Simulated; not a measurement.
# An H-terminated C(111) film of 8 planes: surface electronic structure

Aim: the bands that angle-resolved photoemission would see on an H-terminated C(111) film of 8 planes, and the vacuum level.

Main program and level: unnamed code; DFT, PBEsol, plane-wave PAW, scalar-relativistic; PAW set soft_1.

## Step 1: Starting point

The cell holds 10 atoms: 2 H and 8 C. Its edges and angles: a = 2.522 Å, b = 2.522 Å, c = 22.913 Å, α = 90.0°, β = 90.0°, γ = 60.0°. It derives from C. How the cell was made: hydrogen film; 8 atomic planes, hydrogen on both faces; atomic planes: 8. Regions: L1, 1 atom (1 H); L2, 1 atom (1 C); L3, 1 atom (1 C); mid, 4 atoms (4 C); rest, 3 atoms (2 C and 1 H). Vacuum lies along c.

## Step 2: Relaxing the atoms

The cut or typed positions aren't at rest, and spectra shift with geometry, so the relaxation comes first. 4 atoms are held to stand for the bulk.

File input.yaml:

```yaml
crystal:
  lattice:
    - [2.5222498885, 0.0, 0.0]
    - [1.2611249442, 2.1843324781, 0.0]
    - [0.0, 0.0, 22.9130773331]
  atoms:
    - { symbol: H, position: [0.0, 0.0, 0.694497605] }
    - { symbol: C, position: [0.0, 0.0, 0.646053654] }
    - { symbol: C, position: [0.666666667, 0.666666667, 0.623583861] }
    - { symbol: C, position: [0.666666667, 0.666666667, 0.556174482] }
    - { symbol: C, position: [0.333333333, 0.333333333, 0.533704689] }
    - { symbol: C, position: [0.333333333, 0.333333333, 0.466295311] }
    - { symbol: C, position: [0.0, 0.0, 0.443825518] }
    - { symbol: C, position: [0.0, 0.0, 0.376416139] }
    - { symbol: C, position: [0.666666667, 0.666666667, 0.353946346] }
    - { symbol: H, position: [0.666666667, 0.666666667, 0.305502395] }
kpoints:
  mp_grid: { grid: [12, 12, 1] }
scf:
  occupations: { method: fermi_dirac, width: 0.02 }
  n_extra_bands: 10
hamiltonian:
  xc: pbesol
  pseudopotentials: { kind: paw, paw: { folder: soft_1 }, xc_functional: pbe }
output:
  forces: true
  write_potential: true
  volumetric_format: []
relax:
  f_tol: 0.03
  max_steps: 45
  constraints: [{ sites: [3, 4, 5, 6] }]
```

The run is started by

```bash
$ dft run input.yaml --threads 4 --pin off --max-ram 11264MiB --backend cpu --events-out ev --progress --plain --runs-dir out
```

Numbers of over 12 decimals in the logs are rounded to 6 here.

Output:

```text
scf.n_extra_bands = 10 over 17 filled bands (N_el = 34.0): the run solves 27 bands
Engine: dft, aarch64-unknown-linux-gnu
Pseudopotentials: kind: paw
Pseudopotential: H, paw, valence charge 1, recommended cutoff 420 eV (normal), soft_1/H.paw
Pseudopotential: C, paw, valence charge 4, recommended cutoff 420 eV (normal), soft_1/C.paw
Functional definition: PBEsol
  exchange = pbesol_x
  correlation = pbesol_c
Crystal: 10 atoms, lattice volume = 126.238 Å³
Basis set: ecut = 420 eV, 2483 PW (Γ), exchange–correlation on 36×36×320 points (8 copies of the dense FFT grid, shifted against one another)
Bands: 27, of which v1, the nominal top of the filled ones, is band 17 counted from 1 (16 counted from 0)
Symmetry: 12 space group operations
Space group: P-3m1 (ITA 164), of the structure as read, at distance tolerance 5.0e-5 Å
k-points: 19 of 144
Non-local potential: H, projectors of the file, l = 0: 2, l = 1: 1
Non-local potential: C, projectors of the file, l = 0: 2, l = 1: 2, l = 2: 1
PAW form: soft (Blöchl's): semilocal exchange-correlation on the pseudo side does not see the compensation charge
PAW frozen core: C, regenerated for the run's functional, and the local potential with it (the file was generated under x = pbe(κ = 0.804, μ = 0.219515), c = pbe(β = 0.066725))
PAW one-centre angular grid: H, 110 points (default); XC on 64 Gauss nodes
PAW one-centre angular grid: C, 110 points (default); XC on 64 Gauss nodes
Initial density: superposition of atomic densities (neutral atoms: chi_scale 0, normalization atom)
Initial wavefunctions: pseudopotential atomic-orbital guess
Functional: x = pbesol(κ = 0.804, μ = 0.123457), c = pbesol(β = 0.046)
SCF iter   1: F=—  HF=-2008.669623 eV  |F-HF|=—  |Δ(HF+E_count)|=         —  Δρ=9.13e-2  dr2=9.53e0  ethr=3.10e-3  ⟨swp⟩=8.5  Hψ=3204  notcnv=0  defer=2
preconditioner: auto → none  [insulator: Δε(μ)=5.647 eV  Ē_g=17.240 eV  σ=0.020 eV  W_gap=1.00  n_scr=14 (ndim 8)  ℏωp=19.3 eV  f_vac=0.507  D(μ)=0.00/eV (n_scr^D=0)  ε∞_Penn≈2.2]
SCF iter   2: F=—  HF=-2005.636554 eV  |F-HF|=—  |Δ(HF+E_count)|=    3.03e0  Δρ=3.79e-2  dr2=1.86e0  ethr=3.10e-3  ⟨swp⟩=5.2  Hψ=1332  notcnv=0  defer=85
SCF iter   3: F=—  HF=-2005.577806 eV  |F-HF|=—  |Δ(HF+E_count)|=   5.87e-2  Δρ=1.86e-2  dr2=2.00e0  ethr=3.10e-3  ⟨swp⟩=4.9  Hψ=1534  notcnv=0  defer=64
SCF iter   4: F=—  HF=-2005.185340 eV  |F-HF|=—  |Δ(HF+E_count)|=   3.92e-1  Δρ=7.39e-3  dr2=1.25e-1  ethr=3.10e-3  ⟨swp⟩=3.8  Hψ=1077  notcnv=0  defer=83
SCF iter   5: F=—  HF=-2005.164059 eV  |F-HF|=—  |Δ(HF+E_count)|=   2.13e-2  Δρ=2.81e-3  dr2=4.82e-3  ethr=3.67e-4  ⟨swp⟩=3.1  Hψ=896  notcnv=0  defer=89
SCF iter   6: F=—  HF=-2005.163999 eV  |F-HF|=—  |Δ(HF+E_count)|=   6.02e-5  Δρ=1.00e-3  dr2=6.36e-4  ethr=1.42e-5  ⟨swp⟩=2.4  Hψ=833  notcnv=0  defer=89
SCF iter   7: F=—  HF=-2005.163981 eV  |F-HF|=—  |Δ(HF+E_count)|=   1.78e-5  Δρ=1.80e-4  dr2=1.83e-5  ethr=6.62e-8  ⟨swp⟩=11.4  Hψ=4515  notcnv=0
SCF iter   8: F=-2005.163989 eV  HF=-2005.163989 eV  |F-HF|=3.71e-7  |Δ(HF+E_count)|=   7.52e-6  Δρ=3.98e-5  dr2=1.04e-6  ethr=5.38e-8  ⟨swp⟩=11.9  Hψ=3871  notcnv=0
SCF 1 converged in 8 iterations: F = -2005.163989 eV  dr2 = 1.04e-6
  greatest PAW one-centre occupation: 0.649 electrons in one spin orbital (limit 2), on the C atom at site 8 (counted from 0), in its partial waves of l = 0
relax step   1: F+E_penalty+E_count = -2005.16398897 eV  Δ(F+E_penalty+E_count) = +0.000e0 eV  max|allowed force component| = 1.058e0 eV/Å  Δτ_max = 0.0000 Å  (8 SCF iters, dr2 threshold 2.25e-5 eV, accepted)
Initial density: handed on by an earlier stage of this run
Initial wavefunctions: those handed on with the density
iter 1 solved again at ethr=4.35e-5 eV; its pass at ethr=3.10e-3 eV (dr2=1.48e-2 eV) is discarded
SCF iter   1: F=—  HF=-2005.198781 eV  |F-HF|=—  |Δ(HF+E_count)|=         —  Δρ=4.23e-3  dr2=1.41e-2  ethr=4.35e-5  ⟨swp⟩=3.0  Hψ=2240  notcnv=0  defer=84
preconditioner: auto → none  [insulator: Δε(μ)=2.874 eV  Ē_g=16.045 eV  σ=0.020 eV  W_gap=1.00  n_scr=14 (ndim 8)  ℏωp=19.3 eV  f_vac=0.534  D(μ)=0.00/eV (n_scr^D=0)  ε∞_Penn≈2.4]
SCF iter   2: F=—  HF=-2005.197645 eV  |F-HF|=—  |Δ(HF+E_count)|=   1.14e-3  Δρ=1.27e-3  dr2=8.72e-3  ethr=4.16e-5  ⟨swp⟩=4.4  Hψ=985  notcnv=0  defer=84
SCF iter   3: F=—  HF=-2005.196375 eV  |F-HF|=—  |Δ(HF+E_count)|=   1.27e-3  Δρ=1.41e-3  dr2=2.66e-3  ethr=2.57e-5  ⟨swp⟩=3.7  Hψ=859  notcnv=0  defer=84
SCF iter   4: F=—  HF=-2005.196016 eV  |F-HF|=—  |Δ(HF+E_count)|=   3.58e-4  Δρ=7.36e-4  dr2=4.56e-4  ethr=7.83e-6  ⟨swp⟩=2.3  Hψ=681  notcnv=0  defer=84
SCF iter   5: F=—  HF=-2005.195937 eV  |F-HF|=—  |Δ(HF+E_count)|=   7.92e-5  Δρ=2.00e-4  dr2=2.38e-5  ethr=2.06e-7  ⟨swp⟩=11.6  Hψ=4481  notcnv=0
SCF iter   6: F=-2005.195936 eV  HF=-2005.195936 eV  |F-HF|=8.08e-9  |Δ(HF+E_count)|=   1.53e-6  Δρ=4.59e-5  dr2=9.81e-7  ethr=7.01e-8  ⟨swp⟩=12.0  Hψ=3894  notcnv=0
SCF 2 converged in 6 iterations: F = -2005.195936 eV  dr2 = 9.81e-7
  greatest PAW one-centre occupation: 0.651 electrons in one spin orbital (limit 2), on the C atom at site 8 (counted from 0), in its partial waves of l = 0
relax step   2: F+E_penalty+E_count = -2005.19593572 eV  Δ(F+E_penalty+E_count) = -3.195e-2 eV  max|allowed force component| = 1.159e-1 eV/Å  Δτ_max = 0.0320 Å  (6 SCF iters, dr2 threshold 7.00e-5 eV, accepted)
SCF iter   1: F=—  HF=-2005.196361 eV  |F-HF|=—  |Δ(HF+E_count)|=         —  Δρ=3.07e-4  dr2=8.90e-5  ethr=1.32e-6  ⟨swp⟩=2.7  Hψ=1262  notcnv=0  defer=84
preconditioner: auto → none  [insulator: Δε(μ)=2.843 eV  Ē_g=16.041 eV  σ=0.020 eV  W_gap=1.00  n_scr=14 (ndim 8)  ℏωp=19.3 eV  f_vac=0.531  D(μ)=0.00/eV (n_scr^D=0)  ε∞_Penn≈2.4]
SCF iter   2: F=—  HF=-2005.196352 eV  |F-HF|=—  |Δ(HF+E_count)|=   8.51e-6  Δρ=1.04e-4  dr2=2.74e-5  ethr=2.62e-7  ⟨swp⟩=2.4  Hψ=942  notcnv=0  defer=84
SCF iter   3: F=—  HF=-2005.196348 eV  |F-HF|=—  |Δ(HF+E_count)|=   4.12e-6  Δρ=7.88e-5  dr2=1.18e-5  ethr=8.07e-8  ⟨swp⟩=2.3  Hψ=697  notcnv=0  defer=84
SCF iter   4: F=—  HF=-2005.196346 eV  |F-HF|=—  |Δ(HF+E_count)|=   1.83e-6  Δρ=3.98e-5  dr2=1.64e-6  ethr=3.48e-8  ⟨swp⟩=2.2  Hψ=580  notcnv=0  defer=84
SCF iter   5: F=—  HF=-2005.196346 eV  |F-HF|=—  |Δ(HF+E_count)|=   3.08e-7  Δρ=1.57e-5  dr2=1.50e-7  ethr=4.83e-9  ⟨swp⟩=2.3  Hψ=665  notcnv=0  defer=84
SCF iter   6: F=-2005.196346 eV  HF=-2005.196346 eV  |F-HF|=1.37e-9  |Δ(HF+E_count)|=   2.15e-9  Δρ=4.47e-6  dr2=9.60e-9  ethr=2.94e-10  ⟨swp⟩=10.1  Hψ=3330  notcnv=0
SCF 3 converged in 6 iterations: F = -2005.196346 eV  dr2 = 9.60e-9
relax step   3: F+E_penalty+E_count = -2005.19634583 eV  Δ(F+E_penalty+E_count) = -4.101e-4 eV  max|allowed force component| = 3.813e-2 eV/Å  Δτ_max = 0.0020 Å  (6 SCF iters, accepted)
SCF iter   1: F=—  HF=-2005.196448 eV  |F-HF|=—  |Δ(HF+E_count)|=         —  Δρ=3.31e-4  dr2=1.01e-4  ethr=3.22e-6  ⟨swp⟩=2.3  Hψ=1214  notcnv=0  defer=84
preconditioner: auto → none  [insulator: Δε(μ)=2.848 eV  Ē_g=16.039 eV  σ=0.020 eV  W_gap=1.00  n_scr=14 (ndim 8)  ℏωp=19.3 eV  f_vac=0.531  D(μ)=0.00/eV (n_scr^D=0)  ε∞_Penn≈2.4]
SCF iter   2: F=—  HF=-2005.196434 eV  |F-HF|=—  |Δ(HF+E_count)|=   1.38e-5  Δρ=1.03e-4  dr2=5.52e-5  ethr=2.96e-7  ⟨swp⟩=2.4  Hψ=968  notcnv=0  defer=84
SCF iter   3: F=—  HF=-2005.196437 eV  |F-HF|=—  |Δ(HF+E_count)|=   2.88e-6  Δρ=1.04e-4  dr2=1.24e-5  ethr=1.62e-7  ⟨swp⟩=2.1  Hψ=626  notcnv=0  defer=84
SCF iter   4: F=—  HF=-2005.196435 eV  |F-HF|=—  |Δ(HF+E_count)|=   1.64e-6  Δρ=4.72e-5  dr2=1.92e-6  ethr=3.65e-8  ⟨swp⟩=2.4  Hψ=637  notcnv=0  defer=84
SCF iter   5: F=-2005.196435 eV  HF=-2005.196435 eV  |F-HF|=2.77e-9  |Δ(HF+E_count)|=   2.91e-7  Δρ=1.39e-5  dr2=8.78e-8  ethr=2.94e-10  ⟨swp⟩=9.3  Hψ=3727  notcnv=0
SCF 4 converged in 5 iterations: F = -2005.196435 eV  dr2 = 8.78e-8
relax step   4: F+E_penalty+E_count = -2005.19643493 eV  Δ(F+E_penalty+E_count) = -8.910e-5 eV  max|allowed force component| = 9.589e-4 eV/Å  Δτ_max = 0.0021 Å  (5 SCF iters, accepted)
NSCF: frozen V_eff on 19 k-points
the band table was solved once a step of the walk had ended and its energy, with any forces and stress, was formed, with the checks that follow a solve (4645 applications of the Hamiltonian). They found nothing against the state; the energy, forces and stress were not computed again (output.eigenvalues in the input reference)
WARN: The output density's exchange-correlation potential varies sharply where the density is thin. Do not read a vacuum level from v_tot or v_xc, or from such a field of the output density. On a cell that repeats whose density bears no net charge and no dipole along the vacuum's axis use v_es (v_loc + v_h of the components); under efield.dipole_correction with no amplitude use v_es + v_field, which holds any externa [...]
SCF converged after 5 iterations
Free energy (F): -2005.196435 eV
Harris-Foulkes:  -2005.196435 eV  (|F-HF|=2.77e-9)
Internal energy: -2005.196435 eV  (E = F + TS)
E sigma→0 (E₀):  -2005.196435 eV
Fermi energy:    3.994441 eV
--- Per-component energies (eV) ---
  E_band       = -201.923514
  E_kinetic    = 743.781358
  E_local      = -28449.399818  (includes V_loc(G=0)·N_el)
  E_nonlocal   = 185.196470
  E_hartree    = 13937.100961
  E_xc         = -396.169843
  E_vxc        = -491.758219  (∫ρ·V_xc dr)
  E_paw        = -769.744556  (= ΣΔE_a)
  E_vpaw       = -63.942579  (= ΣTr[D̂ρ^β])
  E_aug_tail   = -0.001905  (compensation charges beyond the density's cutoff)
  E_ewald      = 12743.872096
  E_core_change = 0.168804  (= ΣΔE_core)
  E_smearing   = -0.000000  (= −TS)
  E_closure    = -0.000000  (closes the sum)
  Σ components = -2005.196435   (vs F -2005.196435, Δ=0.00e0)
--- Forces (eV/Å), atoms counted from 1 ---
  atom   1  H     -0.00000000     0.00000000     0.00016022
  atom   2  C      0.00000000    -0.00000000     0.00057870
  atom   3  C     -0.00000000     0.00000000     0.00095886
  atom   4  C      0.00000000     0.00000000    -0.16710107
  atom   5  C     -0.00000000     0.00000000    -0.00332451
  atom   6  C      0.00000000    -0.00000000     0.00332451
  atom   7  C     -0.00000000    -0.00000000     0.16710107
  atom   8  C      0.00000000    -0.00000000    -0.00095886
  atom   9  C     -0.00000000     0.00000000    -0.00057870
  atom  10  H      0.00000000    -0.00000000    -0.00016022
  max |Σ_I F_I| component: 5.32e-17 eV/Å
--- Band table (eV; the first three rows and the last of 19) ---
  k-point 0: bands = [... 13 lower, 1.6975, 1.6975, 2.5607, 2.5607, 5.4144, 5.5559, 6.6557, 7.4128, ... 6 higher]
  k-point 1: bands = [... 13 lower, 1.4129, 1.4470, 1.8708, 2.3118, 5.5968, 5.6913, 6.8262, 7.6227, ... 6 higher]
  k-point 2: bands = [... 13 lower, 0.1120, 0.7104, 1.2883, 1.6722, 6.0900, 6.1216, 7.3688, 8.1746, ... 6 higher]
  k-point 18: bands = [... 13 lower, -2.8667, -2.3807, -2.0771, -2.0771, 9.2299, 9.9702, 9.9702, 10.1541, ... 6 higher]
--- Relaxed structure (4 steps of the walk, 4 accepted, 0 SCFs on fresh bases) ---
  F+E_penalty+E_count = -2005.19643493 eV   max|allowed force component| = 9.589e-4 eV/Å
  atoms:
    - { symbol: H, position: [-1.9074418053660705e-18, -7.116136228809648e-19, 0.693312] }
    - { symbol: C, position: [-2.0168712637847864e-18, -6.568988936716083e-19, 0.644705] }
    - { symbol: C, position: [0.666667, 0.666667, 0.623586] }
    - { symbol: C, position: [0.666667, 0.666667, 0.556174482] }
    - { symbol: C, position: [0.333333, 0.333333, 0.533704689] }
    - { symbol: C, position: [0.333333, 0.333333, 0.466295] }
    - { symbol: C, position: [-1.1102230256591327e-18, -1.1102230127344352e-18, 0.443826] }
    - { symbol: C, position: [-1.111863789601351e-18, -1.109402630763326e-18, 0.376414] }
    - { symbol: C, position: [0.666667, 0.666667, 0.355295] }
    - { symbol: H, position: [0.666667, 0.666667, 0.306688] }
```

Elapsed: 5.2 s, on 4 threads of Arm Neoverse V1, shared host; peak memory 0.42 GiB.

Relaxation path:

```tsv
step	energy less that of the first step (eV)	largest force component (eV/Å)
1	0.0000	1.0579
2	-0.0319	0.1159
3	-0.0324	0.0381
4	-0.0324	0.0010
```

Forces are held to the 12 operations that the run works with; a distortion that breaks them can't arise in this run.

The atoms that moved most (Å):

```tsv
atom	dx	dy	dz	length
C2	0.000	0.000	-0.031	0.031
C9	0.000	0.000	0.031	0.031
H10	0.000	0.000	0.027	0.027
H1	0.000	0.000	-0.027	0.027
```

This step gave:

```
free energy                                                         : -2005.1964 eV
Fermi energy                                                        : 3.994 eV
symmetry operations                                                 : 12
gap on the k-mesh                                                   : 2.854 eV
ionisation potential, upper face                                    : 3.668 eV
upper vacuum level less the lowest empty level (Kohn–Sham affinity) : 0.8143 eV
ionisation potential, lower face                                    : 3.668 eV
```

The relaxation ends 3.2 meV an atom lower, with a largest force component of 9.6e-4 eV/Å on the free atoms.

## Step 3: Layer-resolved bands, DOS and potential

The main run: bands along the zone's path, each state's share in the top and middle regions, the DOS and the planar potential.

File input.yaml:

```yaml
crystal:
  lattice:
    - [2.5222498885, 0.0, 0.0]
    - [1.2611249442, 2.1843324781, 0.0]
    - [0.0, 0.0, 22.9130773331]
  atoms:
    - { symbol: H, position: [0.0, 0.0, 0.6933119366] }
    - { symbol: C, position: [0.0, 0.0, 0.644705236] }
    - { symbol: C, position: [0.6666666667, 0.6666666667, 0.6235863012] }
    - { symbol: C, position: [0.6666666667, 0.6666666667, 0.556174482] }
    - { symbol: C, position: [0.3333333333, 0.3333333333, 0.533704689] }
    - { symbol: C, position: [0.3333333333, 0.3333333333, 0.466295311] }
    - { symbol: C, position: [0.0, 0.0, 0.443825518] }
    - { symbol: C, position: [0.0, 0.0, 0.3764136988] }
    - { symbol: C, position: [0.6666666667, 0.6666666667, 0.355294764] }
    - { symbol: H, position: [0.6666666667, 0.6666666667, 0.3066880634] }
kpoints:
  mp_grid: { grid: [12, 12, 1] }
scf:
  occupations: { method: fermi_dirac, width: 0.02 }
  n_extra_bands: 10
hamiltonian:
  xc: pbesol
  pseudopotentials: { kind: paw, paw: { folder: soft_1 }, xc_functional: pbe }
output:
  forces: true
  write_potential: true
  volumetric_format: []
  dos:
    projected: true
    de: 0.05
    e_range: [-30, 12]
    method: { smearing: { sigma: 0.12, scheme: gaussian } }
  eigenstates:
    kpoints:
      - [-0.33333333, 0.33333333, 0.0]
      - [-0.36666667, 0.31666667, 0.0]
      - [-0.4, 0.3, 0.0]
      - [-0.43333333, 0.28333333, 0.0]
      - [-0.46666667, 0.26666667, 0.0]
      - [0.5, 0.25, 0.0]
      # [... 40 more points ...]
      - [-0.36666667, 0.26666667, 0.0]
      - [-0.35, 0.3, 0.0]
    e_range: [-8.0, 6.0]
    unfold:
      supercell_matrix: [[1, 0, 0], [0, 1, 0], [0, 0, 1]]
      layers:
        axis: 3
        edges: [0.132116, 0.41012, 0.41022, 0.58978, 0.58988, 0.867884]
```

Output:

```text
[...]
Crystal: 10 atoms, lattice volume = 126.238 Å³
Basis set: ecut = 420 eV, 2483 PW (Γ), exchange–correlation on 36×36×320 points (8 copies of the dense FFT grid, shifted against one another)
Bands: 27, of which v1, the nominal top of the filled ones, is band 17 counted from 1 (16 counted from 0)
Symmetry: 12 space group operations
[...]
k-points: 19 of 144
[...]
SCF iter   1: F=—  HF=-2008.736784 eV  |F-HF|=—  |Δ(HF+E_count)|=         —  Δρ=9.18e-2  dr2=9.64e0  ethr=3.10e-3  ⟨swp⟩=8.5  Hψ=3223  notcnv=0  defer=2
[...]
SCF iter   9: F=-2005.196435 eV  HF=-2005.196435 eV  |F-HF|=1.80e-9  |Δ(HF+E_count)|=   7.07e-7  Δρ=1.14e-5  dr2=8.35e-8  ethr=2.94e-10  ⟨swp⟩=25.3  Hψ=6020  notcnv=0
SCF 1 converged in 9 iterations: F = -2005.196435 eV  dr2 = 8.35e-8
[...]
NSCF: frozen V_eff on 48 k-points
[...]
SCF converged after 9 iterations
Free energy (F): -2005.196435 eV
[...]
Internal energy: -2005.196435 eV  (E = F + TS)
E sigma→0 (E₀):  -2005.196435 eV
Fermi energy:    3.994430 eV
[...]
--- Forces (eV/Å), atoms counted from 1 ---
  atom   1  H     -0.00000000     0.00000000    -0.00000157
  atom   2  C      0.00000000     0.00000000     0.00064962
  atom   3  C     -0.00000000     0.00000000     0.00101054
  atom   4  C      0.00000000     0.00000000    -0.16716625
  atom   5  C     -0.00000000     0.00000000    -0.00318460
  atom   6  C      0.00000000    -0.00000000     0.00318460
  atom   7  C     -0.00000000     0.00000000     0.16716625
  atom   8  C      0.00000000     0.00000000    -0.00101054
  atom   9  C     -0.00000000     0.00000000    -0.00064962
  atom  10  H      0.00000000    -0.00000000     0.00000157
  max |Σ_I F_I| component: 7.40e-17 eV/Å
--- Band table (eV; the first three rows and the last of 19) ---
  k-point 0: bands = [... 13 lower, 1.6976, 1.6976, 2.5609, 2.5609, 5.4142, 5.5550, 6.6501, 7.4111, ... 6 higher]
  k-point 1: bands = [... 13 lower, 1.4131, 1.4472, 1.8710, 2.3120, 5.5966, 5.6906, 6.8206, 7.6210, ... 6 higher]
  k-point 2: bands = [... 13 lower, 0.1122, 0.7106, 1.2885, 1.6724, 6.0897, 6.1213, 7.3634, 8.1731, ... 6 higher]
  k-point 18: bands = [... 13 lower, -2.8666, -2.3804, -2.0769, -2.0769, 9.2300, 9.9704, 9.9704, 10.1542, ... 6 higher]
```

Elapsed: 3.9 s, on 4 threads; peak memory 0.42 GiB; 15 s of CPU time.

The column dr2 measures how far the density is from self-consistency, as an energy; F and HF (Harris–Foulkes) agree once it is small.

This step gave:

```
gap on the k-mesh                              : 2.853 eV
zero of energy                                 : valence-band maximum
share of occupied states in no projected shell : 0.003 of the occupied states in the window
```

[end of part 1 of 2]

[Logs are printed without paths, hosts, clocks, repeated set-up lines and the standing remarks that a program may print on its own settings, such as how far it seeks lower states.]

[Hosts, paths, dates, database ids (printed as entryN), source tags and the programs' standing remarks are cut or masked in the printed files.]

[Maps of the electrostatic potential energy from the program leave out the sawtooth potential of an applied field or a dipole correction, so their vacuum need not be flat; work functions include it.]
